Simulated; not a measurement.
# Alpha-Ga2Se3 ferroelectric layer bilayer (AB) in a perpendicular field, part 2 of 2

Aim: how the alpha-Ga2Se3 ferroelectric layer bilayer (AB) screens a field along its normal, and what the field does to its bands. A positive field points along +c.

Plane-wave DFT, PBE-D3(BJ), built-in PAW.

So far. Step 2 (Relaxation): The lattice constant a goes from 3.840 to 3.791 Å.

### 3. Atoms held, field 0, start network

A sawtooth potential applies the field, turning back in the middle of the vacuum. With the dipole correction the typed value is the field outside the slab. The induced dipole is small, so the SCF threshold is tight.

The cell differs from the one that the last finished run ended in (c 63.440 → 33.805 Å).

Input file input.yaml:

```yaml
crystal:
  lattice:
    - [3.7908336998, 0.0, 0.0]
    - [-1.8954168499, 3.2829582855, 0.0]
    - [0.0, 0.0, 33.8054350754]
  atoms:
    - { symbol: Se, position: [0.0, 0.0, 0.2662293794] }
    - { symbol: Ga, position: [0.3333333333, 0.6666666667, 0.3003261051] }
    - { symbol: Se, position: [0.3333333333, 0.6666666667, 0.3696607498] }
    - { symbol: Ga, position: [0.6666666667, 0.3333333333, 0.4165367313] }
    - { symbol: Se, position: [0.0, 0.0, 0.4536503348] }
    - { symbol: Se, position: [0.6666666667, 0.3333333333, 0.5463005326] }
    - { symbol: Ga, position: [0.0, 0.0, 0.5802346685] }
    - { symbol: Se, position: [0.0, 0.0, 0.6495888707] }
    - { symbol: Ga, position: [0.3333333333, 0.6666666667, 0.6965953955] }
    - { symbol: Se, position: [0.6666666667, 0.3333333333, 0.7337706206] }
kpoints:
  mp_grid: { grid: [12, 12, 1] }
  band_path:
    path: [[0, 0, 0], [0.5, 0, 0], [0.33333333, 0.33333333, 0], [0, 0, 0]]
    npoints: 16
hamiltonian:
  xc: pbe
  dispersion: d3bj
scf:
  occupations: { method: fermi_dirac, width: 0.02585 }
  convergence: { dr2_threshold: 1.0e-10 }
efield:
  axis: 3
  dipole_correction: true
  ramp_position: 0.97
  ramp_width: 0.06
  amplitude: 0
output:
  dos: { projected: true, e_range: [-6, 5] }
  write_potential: true
  write_density: true
  volumetric_format: npy
  elf: true
```

On the command line:

```console
dft run input.yaml --threads 4 --pin off --max-ram 8192MiB --backend cpu --events-out ev --progress --plain --runs-dir out
```

Numbers of over 12 decimals in the logs are rounded to 6 here.

Log:

```text
[...]
Crystal: 10 atoms, lattice volume = 420.714 Å³
Basis set: ecut = 420 eV, 8249 PW (Γ)
Bands: 89, of which v1, the nominal top of the filled ones, is band 74 counted from 1 (73 counted from 0)
Symmetry: 6 space group operations
[...]
k-points: 19 of 144 (time reversal used)
[...]
SCF iter   1: F=—  HF=-47954.499197 eV  |F-HF|=—  |Δ(HF+E_count)|=         —  Δρ=1.77e-3  dr2=3.09e-1  ethr=1.77e-3  p=-0.026 e·Å  D=-1.13e-2 V/Å  ΔV_dip=0.38 eV  dr2_dipole=2.87e-1  V_vac-E_F(+/−)=5.21/4.83 eV  ⟨swp⟩=6.9  Hψ=6397  notcnv=0  defer=22
efield: sawtooth ramp at fractional position 0.9700 (set: `efield.ramp_position`, or a place that a band, a saddle search or an elastic batch's reference lends), width 0.0600; the density the first Hamiltonian is built on has a dipole p = -0.026 e·Å; the dipole correction subtracts the counter field D = -1.13e-2 V/Å, which shifts the + side's vacuum level by +0.38 eV against the − side's; the planar-averaged density in the ramp window peaks in size at 1.0e-5 e/Å³
[...]
SCF iter   2: F=—  HF=-47955.012879 eV  |F-HF|=—  |Δ(HF+E_count)|=   5.14e-1  Δρ=1.34e-2  dr2=4.71e1  ethr=2.09e-4  p=-0.275 e·Å  D=-1.18e-1 V/Å  ΔV_dip=4.01 eV  dr2_dipole=3.95e1  V_vac-E_F(+/−)=6.65/2.65 eV  ⟨swp⟩=3.1  Hψ=2321  notcnv=0  defer=178  recentre
[...]
SCF iter  21: F=-47954.432338 eV  HF=-47954.432338 eV  |F-HF|=1.89e-10  |Δ(HF+E_count)|=  2.62e-10  Δρ=3.26e-8  dr2=4.37e-12  ethr=1.00e-12  p=-0.145 e·Å  D=-6.25e-2 V/Å  ΔV_dip=2.11 eV  dr2_dipole=5.57e-13  V_vac-E_F(+/−)=5.93/3.82 eV  ⟨swp⟩=12.6  Hψ=6655  notcnv=0
SCF 1 converged in 21 iterations: F = -47954.432338 eV  dr2 = 4.37e-12
[...]
NSCF: frozen V_eff on 49 k-points
efield: sawtooth ramp at fractional position 0.9700 (kept from the solve that this one continues, or follows in the run), width 0.0600; the density the first Hamiltonian is built on has a dipole p = -0.145 e·Å; the dipole correction subtracts the counter field D = -6.25e-2 V/Å, which shifts the + side's vacuum level by +2.11 eV against the − side's; the planar-averaged density in the ramp window peaks in size at 3.7e-6 e/Å³
[...]
SCF converged after 21 iterations
Free energy (F): -47954.432338 eV
[...]
Internal energy: -47954.431269 eV  (E = F + TS)
E sigma→0 (E₀):  -47954.431803 eV
Entropy (-TS):   -0.001069 eV (-0.107 meV/atom)
Fermi energy:    2.395470 eV
Dipole field:    D = -0.062510 V/Å  (p = -0.145337 e·Å, saw-weighted, corrected)
Work function:   Φ+ = 5.9330 eV   Φ− = 3.8198 eV
Levels:          The Fermi level and band energies are counted from a zero that moves with the ramp; work functions are not
[...]
--- Band table (eV; the first three rows and the last of 19) ---
  k-point 0: bands = [... 70 lower, 1.9850, 1.9850, 2.1183, 2.1183, 2.4153, 3.1993, 3.8972, 4.3734, ... 11 higher]
  k-point 1: bands = [... 70 lower, 1.3645, 1.6776, 1.9021, 2.2775, 2.8665, 3.6821, 4.1679, 4.7848, ... 11 higher]
  k-point 2: bands = [... 70 lower, 1.2428, 1.3319, 1.4041, 2.3230, 3.3541, 4.0782, 4.3589, 5.0274, ... 11 higher]
  k-point 18: bands = [... 70 lower, -0.1705, 0.2344, 0.7866, 1.7727, 3.3317, 3.8195, 4.2890, 4.8658, ... 11 higher]
```

It took 99 s on 4 threads of Intel Xeon at 2.50GHz (Skylake/Cascade Lake), shared host; peak memory 2 GiB.

Reading the cycles: dr2 is the Hartree energy of the density residual (eV), the measure of convergence; HF is the Harris–Foulkes estimate of the energy, which meets the free energy F at convergence.

Numbers from this step:

```yaml
energy_at_zero_smearing: -47954.4318 eV
dipole_along_the_normal: -0.1453 e·Å
gap_along_the_path: 0.09018 eV
smallest_direct_gap_along_the_path: 0.297 eV
step_between_the_vacuum_levels: 2.113 eV
ionisation_energy_upper_face: 6.003 eV
electron_affinity_upper_face: 5.913 eV
ionisation_energy_lower_face: 3.890 eV
gap_the_smaller_of_path_and_mesh: 0.09018 eV
```

Running mean over a fixed 2.7 Å (it still follows the layers) of the planar mean; the ramp of the sawtooth is left out. The electron's electrostatic potential energy less the Fermi level by z:

| z (Å) | electron's electrostatic potential energy less the Fermi level (eV) |
| --- | --- |
| 4 | 3.82 |
| 5 | 3.82 |
| 6 | 3.78 |
| 7 | 3.04 |
| 8 | -0.0395 |
| 9 | -3.96 |
| 10 | -4.56 |
| 11 | -2.68 |
| 12 | -1.67 |
| 13 | -3.33 |
| 14 | -4.47 |
| 15 | -3.65 |
| 16 | -0.347 |
| 17 | 1.02 |
| 18 | -1.42 |
| 19 | -4.09 |
| 20 | -2.57 |
| 21 | -0.911 |
| 22 | -1.28 |
| 23 | -3.18 |
| 24 | -3.35 |
| 25 | -0.940 |
| 26 | 2.87 |
| 27 | 5.49 |
| 28 | 5.91 |
| 29 | 5.93 |
| 30 | 5.93 |

The density of states has structure finer than the step of the table below, so its rows give means over 0.25 eV, whole bins alone (the curve runs from -6 to 1.99 eV). Peaks (eV: height): -4.240: 8.53, -3.790: 9.79, -3.600: 9.39, -2.470: 8.86, -1.640: 12.9, -1.180: 12.9, -0.650: 11.8.

Table of density of states by energy, zero at the Fermi level of the run, which the smearing sets inside the gap; means over each step:

| energy (eV) | density of states (states/eV a cell) |
| --- | --- |
| -5.75 | 1.23 |
| -5.50 | 1.62 |
| -5.25 | 5.25 |
| -5.00 | 3.63 |
| -4.75 | 3.98 |
| -4.50 | 4.50 |
| -4.25 | 6.53 |
| -4.00 | 5.76 |
| -3.75 | 6.79 |
| -3.50 | 7.47 |
| -3.25 | 6.45 |
| -3.00 | 6.42 |
| -2.75 | 6.60 |
| -2.50 | 7.19 |
| -2.25 | 6.28 |
| -2.00 | 5.61 |
| -1.75 | 5.88 |
| -1.50 | 6.70 |
| -1.25 | 7.18 |
| -1.00 | 2.86 |
| -0.75 | 3.57 |
| -0.50 | 3.48 |
| -0.25 | 2.30 |
| 0.00 | 0.211 |
| 0.25 | 0.959 |
| 0.50 | 1.44 |
| 0.75 | 2.57 |
| 1.00 | 4.59 |
| 1.25 | 2.74 |
| 1.50 | 3.70 |
| 1.75 | 4.69 |

Projected DOS per atom over height of the atomic layer and energy from the Fermi level. Layers: Se Ga Se Ga Se Se Ga Se Ga Se from below.

Ten even steps from '_' (0.00 states/eV) to '@' (2.14 states/eV), each cell a mean:
```
..::......--==..--::
::--......__..__....
--==..--::__________
::--..::..__________
__..__....__________
______________..____
______________##__++
______________**__##
____--__::..__==..@@
____%%__##::__--..++
____==__**--__--..==
..__--..**==..==::--
::__==..++##..==::--
==__==..==##::::..::
##..==::--==........
%%..--..--==::--..::
**::......++::--....
--..::..::--::--::::
==::--..::..________
++--++----__________
::......____________
________________....
```
Columns: height of the atomic layer (Å) from 9 to 24.8 (not evenly spaced); rows upwards: energy from the Fermi level (eV) from -5.96 to 1.96.

Electronic bands along the path, in eV, zero at the Fermi level of the run, which the smearing sets inside the gap:

| point | band 71 | band 72 | band 73 | band 74 | band 75 | band 76 | band 77 | band 78 |
| --- | --- | --- | --- | --- | --- | --- | --- | --- |
| Γ | -0.41 | -0.41 | -0.28 | -0.28 | 0.02 | 0.80 | 1.50 | 1.98 |
| halfway | -1.55 | -1.14 | -1.13 | -0.14 | 0.78 | 1.42 | 1.78 | 2.35 |
| M | -2.15 | -1.37 | -1.13 | -0.37 | 0.09 | 0.51 | 1.10 | 1.51 |
| halfway | -2.49 | -1.70 | -1.51 | -0.66 | 0.79 | 1.19 | 1.78 | 2.22 |
| K | -2.57 | -2.16 | -1.61 | -0.62 | 0.94 | 1.42 | 1.89 | 2.47 |
| halfway | -1.66 | -1.33 | -0.99 | -0.74 | 1.19 | 1.89 | 2.19 | 2.84 |
| Γ | -0.41 | -0.41 | -0.28 | -0.28 | 0.02 | 0.80 | 1.50 | 1.98 |

ELF in the ca plane at fractional y = 0.000, with atoms of Se and Ga within 0.2 Å of it. It is the smooth field of the valence electrons, not physical close to the nuclei.

Ten even steps from '0' (0.00) to '9' (0.88), each cell a mean:
```
00000000000001358998436762000000014775379950
00000000000000247899888852001121113688899830
00000000000000024678887642113565322578887410
00000000000000001134454322235788632345442101
00000000000000000000122222346899732222100003
00000000000000000011233222346888632233221002
00000000000000012456676532224677422467765201
00000000000000135788888752112343113688888610
00000000000001257999667862000000013787689840
00000000000001368998326762000000014773269960
```
Columns run along c (16.0 Å, from fractional 0.05 to 0.52 of the cell), rows up along a (3.8 Å). Atoms in or near the plane, at fractional coordinates: Se at (0.27, 0.00), Se at (0.45, 0.00).

Valence density in the ca plane at fractional y = 0.000, with atoms of Se and Ga within 0.2 Å of it. It is the smooth field of the valence electrons, not physical close to the nuclei.

Ten steps, logarithmic in the rise over the least value, from '0' (0 e/Å³) to '9' (34 e/Å³), each cell a mean:
```
00000000000000000024885210000000000137863100
00000000000000000012442110000000000123431000
00000000000000000001111100000000000111110000
00000000000000000000011100000111110111000000
00000000000000000000000000000111111100000000
00000000000000000000000000000111111100000000
00000000000000000000111100000011000111110000
00000000000000000011222100000000000112221000
00000000000000000013664210000000000135652100
00000000000000000125996210000000000148973100
```
Columns run along c (16.0 Å, from fractional 0.05 to 0.52 of the cell), rows up along a (3.8 Å). Atoms in or near the plane, at fractional coordinates: Se at (0.27, 0.00), Se at (0.45, 0.00).

Electrostatic potential energy in the ca plane at fractional y = 0.000, with atoms of Se and Ga within 0.2 Å of it. With pseudopotentials it is smooth inside the atoms' cores, unlike the true potential.

Values in eV, 6 rows by 16 columns, each cell a mean:
```
  7   7   7   7   7   7  -1 -12  -8   5   6   6   3 -12 -11   5
  7   7   7   7   7   7   5  -5  -1   4   5   4   3  -3  -1   6
  7   7   7   7   7   7   6   4  -1   2   3   1   0   2   6   6
  7   7   7   7   7   7   6   3   0   2   3   2   0   2   5   6
  7   7   7   7   7   7   3 -11  -3   4   6   5   3  -8  -5   6
  7   7   7   7   7   7  -2  -9  -9   5   6   6   3 -11 -10   5
```
Columns run along c (16.0 Å, from fractional 0.05 to 0.52 of the cell; values clipped at the 3rd and 97th percentile), rows up along a (3.8 Å). Atoms in or near the plane, at fractional coordinates: Se at (0.27, 0.00), Se at (0.45, 0.00).

The gap is 0.09 eV, with the valence edge 6.00 eV and the conduction edge 5.91 eV under the upper vacuum level.

### 4. Atoms held, field 0.1 V/Å

Edit input.yaml of step 3 so:

```diff
@@ -30,7 +30,6 @@
   dipole_correction: true
-  ramp_position: 0.97
-  ramp_width: 0.06
-  amplitude: 0
+  ramp_position: 0.9675
+  ramp_width: 0.0651
+  amplitude: 0.1
 output:
-  dos: { projected: true, e_range: [-6, 5] }
   write_potential: true
@@ -38,2 +37 @@
   volumetric_format: npy
-  elf: true
```

Log:

```text
[...]
Crystal: 10 atoms, lattice volume = 420.714 Å³
Basis set: ecut = 420 eV, 8249 PW (Γ)
Bands: 89, of which v1, the nominal top of the filled ones, is band 74 counted from 1 (73 counted from 0)
Symmetry: 6 space group operations
[...]
k-points: 19 of 144 (time reversal used)
[...]
k-point 0: bands = [... 70 lower, 2.0057, 2.0057, 2.1361, 2.1361, 2.3877, 3.1962, 3.9001, 4.3984, ... 11 higher]
  k-point 1: bands = [... 70 lower, 1.3887, 1.6975, 1.9208, 2.2961, 2.8370, 3.6774, 4.1722, 4.8079, ... 11 higher]
  k-point 2: bands = [... 70 lower, 1.2609, 1.3193, 1.4294, 2.3416, 3.3267, 4.0589, 4.3741, 5.0119, ... 11 higher]
  k-point 18: bands = [... 70 lower, -0.1577, 0.2520, 0.7766, 1.7989, 3.3127, 3.7939, 4.3058, 4.8793, ... 11 higher]
[key lines of the parts left out:]
SCF converged after 21 iterations
Free energy (F): -47954.423827 eV
Fermi energy:    2.396791 eV
Dipole field:    D = -0.010639 V/Å  (p = -0.024735 e·Å, saw-weighted, corrected)
```

The job ended after 1.7 min (4 threads; peak memory 1.7 GiB).

The dipole is -0.0247 e·Å, 0.121 e·Å from its value without field, and the gap 0.044 eV.

### 5. Single point, field -0.1 V/Å

Edit input.yaml of step 4 so:

```diff
@@ -32,3 +32,3 @@
   ramp_width: 0.0651
-  amplitude: 0.1
+  amplitude: -0.1
 output:
```

Log:

```text
[...]
Crystal: 10 atoms, lattice volume = 420.714 Å³
Basis set: ecut = 420 eV, 8249 PW (Γ)
Bands: 89, of which v1, the nominal top of the filled ones, is band 74 counted from 1 (73 counted from 0)
Symmetry: 6 space group operations
[...]
k-points: 19 of 144 (time reversal used)
[...]
k-point 0: bands = [... 70 lower, 1.9511, 1.9511, 2.0885, 2.0885, 2.4502, 3.2027, 3.8936, 4.3373, ... 11 higher]
  k-point 1: bands = [... 70 lower, 1.3287, 1.6450, 1.8712, 2.2464, 2.9041, 3.6870, 4.1628, 4.7505, ... 11 higher]
  k-point 2: bands = [... 70 lower, 1.2113, 1.3524, 1.3666, 2.2920, 3.3900, 4.1044, 4.3354, 5.0237, ... 11 higher]
  k-point 18: bands = [... 70 lower, -0.1908, 0.2064, 0.8020, 1.7345, 3.3583, 3.8527, 4.2628, 4.8437, ... 11 higher]
[key lines of the parts left out:]
SCF converged after 20 iterations
Free energy (F): -47954.452841 eV
Fermi energy:    2.393493 eV
Dipole field:    D = -0.113682 V/Å  (p = -0.264312 e·Å, saw-weighted, corrected)
```

Wall time 92 s (4 threads); peak memory 1.7 GiB.

The dipole is -0.264 e·Å, -0.119 e·Å from its value without field, and the gap 0.156 eV.

### 6. Atoms held, field 0.2 V/Å

Edit input.yaml of step 5 so:

```diff
@@ -32,3 +32,3 @@
   ramp_width: 0.0651
-  amplitude: -0.1
+  amplitude: 0.2
 output:
```

Log:

```text
[...]
Crystal: 10 atoms, lattice volume = 420.714 Å³
Basis set: ecut = 420 eV, 8249 PW (Γ)
Bands: 89, of which v1, the nominal top of the filled ones, is band 74 counted from 1 (73 counted from 0)
Symmetry: 6 space group operations
[...]
k-points: 19 of 144 (time reversal used)
[...]
k-point 0: bands = [... 70 lower, 2.0216, 2.0216, 2.1503, 2.1503, 2.3616, 3.1934, 3.9032, 4.4197, ... 11 higher]
  k-point 1: bands = [... 70 lower, 1.4088, 1.7130, 1.9356, 2.3107, 2.8091, 3.6728, 4.1765, 4.8273, ... 11 higher]
  k-point 2: bands = [... 70 lower, 1.2730, 1.3118, 1.4508, 2.3561, 3.3013, 4.0420, 4.3865, 4.9802, ... 11 higher]
  k-point 18: bands = [... 70 lower, -0.1472, 0.2660, 0.7689, 1.8210, 3.2966, 3.7705, 4.3194, 4.8901, ... 11 higher]
[key lines of the parts left out:]
SCF converged after 21 iterations
Free energy (F): -47954.427408 eV
Fermi energy:    2.399564 eV
Dipole field:    D = 0.041454 V/Å  (p = 0.096381 e·Å, saw-weighted, corrected)
```

Wall time 97 s (4 threads); peak memory 1.7 GiB.

The dipole is 0.0964 e·Å, 0.242 e·Å from its value without field.

### 7. Atoms held, field 0.3 V/Å

Edit input.yaml of step 6 so:

```diff
@@ -30,5 +30,5 @@
   dipole_correction: true
-  ramp_position: 0.9675
-  ramp_width: 0.0651
-  amplitude: 0.2
+  ramp_position: 0.9653
+  ramp_width: 0.0693
+  amplitude: 0.3
 output:
```

Log:

```text
[...]
Crystal: 10 atoms, lattice volume = 420.714 Å³
Basis set: ecut = 420 eV, 8249 PW (Γ)
Bands: 89, of which v1, the nominal top of the filled ones, is band 74 counted from 1 (73 counted from 0)
Symmetry: 6 space group operations
[...]
k-points: 19 of 144 (time reversal used)
[...]
k-point 0: bands = [... 70 lower, 2.0359, 2.0359, 2.1639, 2.1639, 2.3354, 3.1915, 3.9074, 4.4401, ... 11 higher]
  k-point 1: bands = [... 70 lower, 1.4278, 1.7273, 1.9494, 2.3243, 2.7810, 3.6691, 4.1820, 4.8454, ... 11 higher]
  k-point 2: bands = [... 70 lower, 1.2796, 1.3115, 1.4711, 2.3696, 3.2761, 4.0266, 4.3985, 4.9199, ... 11 higher]
  k-point 18: bands = [... 70 lower, -0.1368, 0.2792, 0.7637, 1.8421, 3.2828, 3.7481, 4.3325, 4.9004, ... 11 higher]
[key lines of the parts left out:]
SCF converged after 23 iterations
Free energy (F): -47954.443105 eV
Fermi energy:    2.404096 eV
Dipole field:    D = 0.093583 V/Å  (p = 0.217582 e·Å, saw-weighted, corrected)
```

It took 99 s on 4 threads; peak memory 1.7 GiB.

The dipole is 0.218 e·Å, 0.363 e·Å from its value without field.

### 8. Response, atoms held

This step: plane-wave DFT, PBE-D3(BJ), built-in PAW; response to a field along the normal, atoms held.

The dipoles give the slope, and the difference of two potentials shows where the field is screened.

This step gave:

| Item | Value |
| --- | --- |
| equivalent conductor thickness p/(ε₀AE) | 17.42 Å |
| distance between the outer atoms | 15.81 Å |

Table of dipole of the cell by applied field:

| applied field (V/Å) | dipole of the cell (e·Å) |
| --- | --- |
| -0.100 | -0.264 |
| 0.000 | -0.145 |
| 0.100 | -0.0247 |
| 0.200 | 0.0964 |
| 0.300 | 0.218 |

Local field over the applied field, running mean. From the potentials at -0.1 and 0.1 V/Å; running mean over 2.8 Å. Local field over applied field against z:

| z (Å) | local field over applied field |
| --- | --- |
| 5 | 0.994 |
| 6 | 0.953 |
| 7 | 0.773 |
| 8 | 0.464 |
| 9 | 0.169 |
| 10 | 0.0577 |
| 11 | 0.0430 |
| 12 | 0.0343 |
| 13 | 0.0260 |
| 14 | 0.0225 |
| 15 | 0.0414 |
| 16 | 0.0807 |
| 17 | 0.0998 |
| 18 | 0.0703 |
| 19 | 0.0312 |
| 20 | 0.0153 |
| 21 | 0.0106 |
| 22 | 0.0278 |
| 23 | 0.0346 |
| 24 | 0.0703 |
| 25 | 0.222 |
| 26 | 0.540 |
| 27 | 0.835 |
| 28 | 0.972 |
| 29 | 0.997 |

Electrons, planar mean, per unit field. Table of induced electron density by z:

| z (Å) | induced electron density (e/Å³ per V/Å) |
| --- | --- |
| 4.5 | 7.4e-6 |
| 5.0 | 2.3e-5 |
| 5.5 | 6.6e-5 |
| 6.0 | 1.9e-4 |
| 6.5 | 5.0e-4 |
| 7.0 | 0.00123 |
| 7.5 | 0.00254 |
| 8.0 | 0.00337 |
| 8.5 | 0.00171 |
| 9.0 | 9.2e-4 |
| 9.5 | 7.7e-4 |
| 10.0 | -8.0e-4 |
| 10.5 | -5.6e-4 |
| 11.0 | 4.5e-4 |
| 11.5 | 2.6e-4 |
| 12.0 | 2.3e-4 |
| 12.5 | 3.9e-4 |
| 13.0 | -5.6e-4 |
| 13.5 | -3.8e-4 |
| 14.0 | 3.4e-4 |
| 14.5 | 3.8e-4 |
| 15.0 | -1.7e-4 |
| 15.5 | -3.4e-4 |
| 16.0 | -7.2e-4 |
| 16.5 | -5.9e-4 |
| 17.0 | 1.9e-4 |
| 17.5 | 7.6e-4 |
| 18.0 | 5.2e-4 |
| 18.5 | 2.7e-4 |
| 19.0 | 2.0e-5 |
| 19.5 | -3.5e-4 |
| 20.0 | -6.5e-5 |
| 20.5 | 4.2e-4 |
| 21.0 | 2.0e-4 |
| 21.5 | 1.1e-5 |
| 22.0 | -2.0e-4 |
| 22.5 | -8.9e-4 |
| 23.0 | -2.6e-4 |
| 23.5 | 9.3e-4 |
| 24.0 | 5.5e-4 |
| 24.5 | -9.9e-4 |
| 25.0 | -0.00139 |
| 25.5 | -0.00261 |
| 26.0 | -0.00320 |
| 26.5 | -0.00188 |
| 27.0 | -8.1e-4 |
| 27.5 | -3.1e-4 |
| 28.0 | -1.1e-4 |
| 28.5 | -3.5e-5 |
| 29.0 | -1.1e-5 |
| 29.5 | -3.2e-6 |

The smaller of the gaps on the path and on the k-mesh, counted as 0 under 0.03 eV. Table of gap by applied field:

| applied field (V/Å) | gap (eV) |
| --- | --- |
| -0.100 | 0.156 |
| 0.000 | 0.0902 |
| 0.100 | 0.044 |
| 0.200 | 0 |
| 0.300 | 0 |

By hand: between -0.1 and 0.1 V/Å the dipole changes by 0.2396 e·Å, a slope of 1.198 e·Å²/V. A perfect conductor of thickness t has p = ε₀AEt, so t = 180.95 × 1.198 / 12.445 = 17.42 Å (e/ε₀ = 180.95 V·Å, A in Å²).

The induced dipole is that of a conductor 17.42 Å thick.

### 9. What came out

| Quantity | Value |
| --- | --- |
| gap without field | 0.0902 eV |
| ionisation energy, upper face | 6.00 eV |
| electron affinity, upper face | 5.91 eV |
| step between the vacuum levels | 2.11 eV |
| equivalent conductor thickness, atoms held | 17.4 Å |

What this shows: The induced dipole equals that of a perfect conductor 17.42 Å thick, while the outer atoms lie 15.81 Å apart; an out-of-plane ε follows only once a thickness t is chosen, by 1 − 1/ε = 17.42 Å / t. The two faces differ: the vacuum level above lies 2.11 eV higher than the one below. The gap of 0.09 eV is closed at 0.3 V/Å. With the field reversed the gap is 0.16 eV at -0.1 V/Å. Semilocal functionals give gaps that are too small, and excitons are not included. Spin-orbit coupling is left out.

[Logs are printed without paths, hosts, clocks, repeated set-up lines and the standing remarks that a program may print on its own settings, such as how far it seeks lower states.]

[Hosts, paths, dates, database ids (printed as entryN), source tags and the programs' standing remarks are cut or masked in the printed files.]

[Maps of the electrostatic potential energy from the program leave out the sawtooth potential of an applied field or a dipole correction, so their vacuum need not be flat; planar profiles and work functions include it.]

[The density of states shown here was stored with 400 of the rows of the run's finer table, so its peaks can read low, often by over a quarter, or be missed, and its means over a window can be off by a tenth or more.]
